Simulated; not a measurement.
# SnTeSe monolayer, Janus: phonon inputs changed

Aim: a phonon run on SnTeSe monolayer, Janus at the usual settings, then tests of other inputs against it.

Calculated with an electronic-structure code; DFT PBE, scalar-relativistic, plane waves, PAW.

Report form: the programs' logs are mostly left out.

## (1) Set-up

The cell holds 3 atoms: 1 Sn, 1 Se and 1 Te. Its edges and angles: a = 3.992 Å, b = 3.992 Å, c = 30.000 Å, α = 90.0°, β = 90.0°, γ = 120.0°. Vacuum lies along c.

As a file:

```cif
data_structure
_symmetry_space_group_name_H-M 'P 1'
_symmetry_Int_Tables_number 1
_cell_length_a 3.9915
_cell_length_b 3.9915
_cell_length_c 30.0000
_cell_angle_alpha 90.000
_cell_angle_beta 90.000
_cell_angle_gamma 120.000
_cell_volume 413.93
loop_
_atom_site_label
_atom_site_type_symbol
_atom_site_fract_x
_atom_site_fract_y
_atom_site_fract_z
_atom_site_occupancy
Sn1 Sn 0.00000 0.00000 0.33531 1
Se2 Se 0.33333 0.66667 0.38736 1
Te3 Te 0.66667 0.33333 0.27400 1
```

## (2) Zone-centre response

The cell comes from relaxations at this level that are not shown. The zone centre comes first: it holds the modes that light can see, as far as symmetry allows. No field response is asked, since the mesh shows no gap.

The input, input.yaml:

```yaml
crystal:
  lattice:
    - [3.9915335516, 0.0, 0.0]
    - [-1.9957667758, 3.4567694557, 0.0]
    - [0.0, 0.0, 30.0]
  atoms:
    - { symbol: Sn, position: [0.0, 0.0, 0.3353097512] }
    - { symbol: Se, position: [0.3333333333, 0.6666666667, 0.3873582613] }
    - { symbol: Te, position: [0.6666666667, 0.3333333333, 0.2739986541] }
  periodic: [true, true, false]
kpoints:
  mp_grid: { grid: [12, 12, 1] }
hamiltonian:
  xc: pbe
scf:
  occupations: { method: methfessel_paxton, width: 0.15 }
output:
  eigenvalues: true
phonons:
  method: dfpt
```

Launch:

```bash
> dft run input.yaml --threads 8 --pin off --max-ram 14336MiB --backend cpu --events-out ev --progress --plain --runs-dir out
```

Elapsed: 50 s, on 8 threads of Arm Neoverse V2, shared host; peak memory 2.4 GiB; 6.3 min of CPU time.

This step gave:

| Property | Result |
| --- | --- |
| gap on the k-mesh | 0 eV |
| sum-rule residual before enforcement | 7.06e-5 eV/Å² |
| point group | 3m |
| area per atom | 4.599 Å² |
| highest optical mode at the zone centre (no LO-TO term) | 207.0 cm⁻¹ |
| lowest optical zone-centre mode | 76.91 cm⁻¹ |

Patterns of degenerate modes are one choice out of their space. The modes at Γ (shares of kinetic energy by element, %):

```tsv
mode	frequency (cm⁻¹)	symmetry	Sn %	Se %	Te %
1	0.0	acoustic	36	24	39
2	0.0	acoustic	36	24	39
3	0.0	acoustic	36	24	39
4	76.9	E	12	30	58
5	76.9	E	12	30	58
6	114.8	E	52	46	3
7	114.8	E	52	46	3
8	129.6	A1	14	27	59
9	207.0	A1	50	49	2
```

Displacements in mode 4 (76.9 cm⁻¹), the largest set to 1:
```
Sn1  0.00 -0.47  0.00
Se2  0.00 -0.91  0.00
Te3  0.00  1.00  0.00
```

Displacements in mode 6 (114.8 cm⁻¹), the largest set to 1:
```
Sn1 -0.05  0.86  0.00
Se2  0.06 -1.00  0.00
Te3  0.01 -0.18  0.00
```

Before it was imposed, the acoustic sum rule was missed by 7.1e-5 eV/Å². Small misses are needed for a sound result but don't prove that mesh and cutoff are converged. The lowest optical mode is real, 76.9 cm⁻¹.

## (3) The dispersion

Stability and thermal properties need the whole zone. Linear response on a 3×3×1 q mesh gives force constants as far as a supercell of that size would.

input.yaml: that of step 2 with these lines changed.

```diff
@@ -20 +20,10 @@
   method: dfpt
+  qmesh: [3, 3, 1]
+  temperatures: { t_max: 1000, t_step: 50 }
+  qpath:
+    path:
+      - [0.0, 0.0, 0.0]
+      - [0.5, 0.0, 0.0]
+      - [0.33333333, 0.33333333, 0.0]
+      - [0.0, 0.0, 0.0]
+    npoints: 10
```

Run time: 3.2 min. Hardware: 8 threads; peak memory 2.9 GiB.

Numbers from this step:

| Quantity | Value |
| --- | --- |
| sum-rule residual before enforcement | 8.76e-5 eV/Å² |
| lowest frequency on the path | -21.03 cm⁻¹ |
| highest frequency on the path or at a solved wavevector | 207.0 cm⁻¹ |
| lowest mode on the q mesh (acoustic modes at Γ apart) | 32.39 cm⁻¹ |

Frequencies (cm⁻¹) solved at each irreducible wavevector; negative means imaginary. Frequencies by wavevector, by row:

```tsv
q in reciprocal lattice units	star	mode 1	mode 2	mode 3	mode 4	mode 5	mode 6	mode 7	mode 8	mode 9
0 0 0	1	0	0	0	76.9	76.9	114.8	114.8	129.6	207
0 0.3333 0	6	32.4	42.7	78.7	83.8	116.9	119.7	125.2	141.7	180.2
0.3333 0.3333 0	2	41.2	80.4	90.5	108	111.2	116.1	124.5	148.7	165.8
```

Symmetry leaves 3 wavevectors to solve. The lowest mode among them, the acoustic zeros apart, lies at q = (0, 0.333, 0) and is real, 32.4 cm⁻¹. Between them the interpolated path dips to 21i cm⁻¹.

## (4) Test: Anderson mixing at beta 1.5

The change under test: Anderson mixing at beta 1.5. Strong mixing can keep the SCF from settling. Against the base run the input also has no q mesh and a cap on SCF iterations.

input.yaml, the sections that differ from step 3:

```yaml
scf:
  occupations: { method: methfessel_paxton, width: 0.15 }
  max_iter: 90
  mixing: { algorithm: anderson, beta: 1.5, ndim: 1, preconditioner: none }
phonons:
  method: dfpt
# crystal, kpoints, hamiltonian, output: as in step 3
```

The job ended after 0.01 s (8 threads; peak memory 0.08 GiB).

The input was rejected at the start.

The program's message: “Error: invalid value for `scf.mixing.beta`: must be finite and in (0, 1]; got 1.5”

The fault put into the input: mixing far too strong.

## (5) Test: a typed displacement of 0.0005 Å

The change under test: a typed displacement of 0.0005 Å. A short step drowns in force noise and a long one picks up anharmonic terms. Against the base run the input also has finite displacements, to which this key belongs, in place of linear response, in a 2×2×1 supercell.

input.yaml, the sections that differ from step 4:

```yaml
scf:
  occupations: { method: methfessel_paxton, width: 0.15 }
phonons:
  method: fd
  supercell: [2, 2, 1]
  temperatures: { t_max: 1000, t_step: 50 }
  qpath:
    path:
      - [0.0, 0.0, 0.0]
      - [0.5, 0.0, 0.0]
      - [0.33333333, 0.33333333, 0.0]
      - [0.0, 0.0, 0.0]
    npoints: 10
  amplitude: 0.0005
# crystal, kpoints, hamiltonian, output: as in step 4
```

Elapsed: 1.7 min, on 8 threads; peak memory 7 GiB.

The run was cut off at the time limit after its SCF cycle had converged; no result of it is taken.

The program's message: “Warning: RAYON”

## (6) Test: first element's mass doubled

The change under test: first element's mass doubled. Force constants stay, and frequencies scale with the masses. Against the base run the input also has a 2×2×1 q mesh.

input.yaml: that of step 5 with these lines changed.

```diff
@@ -19,4 +19,4 @@
 phonons:
-  method: fd
-  supercell: [2, 2, 1]
+  method: dfpt
+  qmesh: [2, 2, 1]
   temperatures: { t_max: 1000, t_step: 50 }
@@ -29,2 +29,2 @@
     npoints: 10
-  amplitude: 0.0005
+  masses: [{ species: Sn, mass: 237.42 }]
```

It took 69 s on 8 threads; peak memory 2.3 GiB.

The run was cut off at the time limit after its SCF cycle had converged; no result of it is taken.

The program's message: “Warning: RAYON”

## (7) Outcome

```
highest optical mode at the zone centre (no LO-TO term), base : 207 cm⁻¹
lowest optical zone-centre mode, base                         : 76.9 cm⁻¹
```

With Anderson mixing at beta 1.5 the run was refused at the start: mixing far too strong. With a typed displacement of 0.0005 Å the run was stopped at its time limit after 100 s, which says nothing on the setting. With first element's mass doubled the run was stopped at its time limit after 69 s, which says nothing on the setting. With no gap, or one that is small against the smearing, the frequencies hang on the k mesh and the smearing, most of all near Kohn anomalies. In a sheet or slab the interpolated bending branch near Γ is rough, since the rotational sum rule isn't imposed. A semilocal functional can close a gap that the real compound would have, so the metallic treatment may be an artefact of the level. Spin-orbit coupling is left out, which can matter for the heavy elements here. A phonon run warned that its eigensolver left some bands unconverged in a pass. The starting cell was built on a prototype and not taken from a measurement. These are harmonic frequencies at zero temperature: anharmonic shifts, linewidths and thermal expansion are left out.

[Logs are printed without paths, hosts, clocks, repeated set-up lines and the standing remarks that a program may print on its own settings, such as how far it seeks lower states.]

[Hosts, paths, dates, database ids (printed as entryN), source tags and the programs' standing remarks are cut or masked in the printed files.]
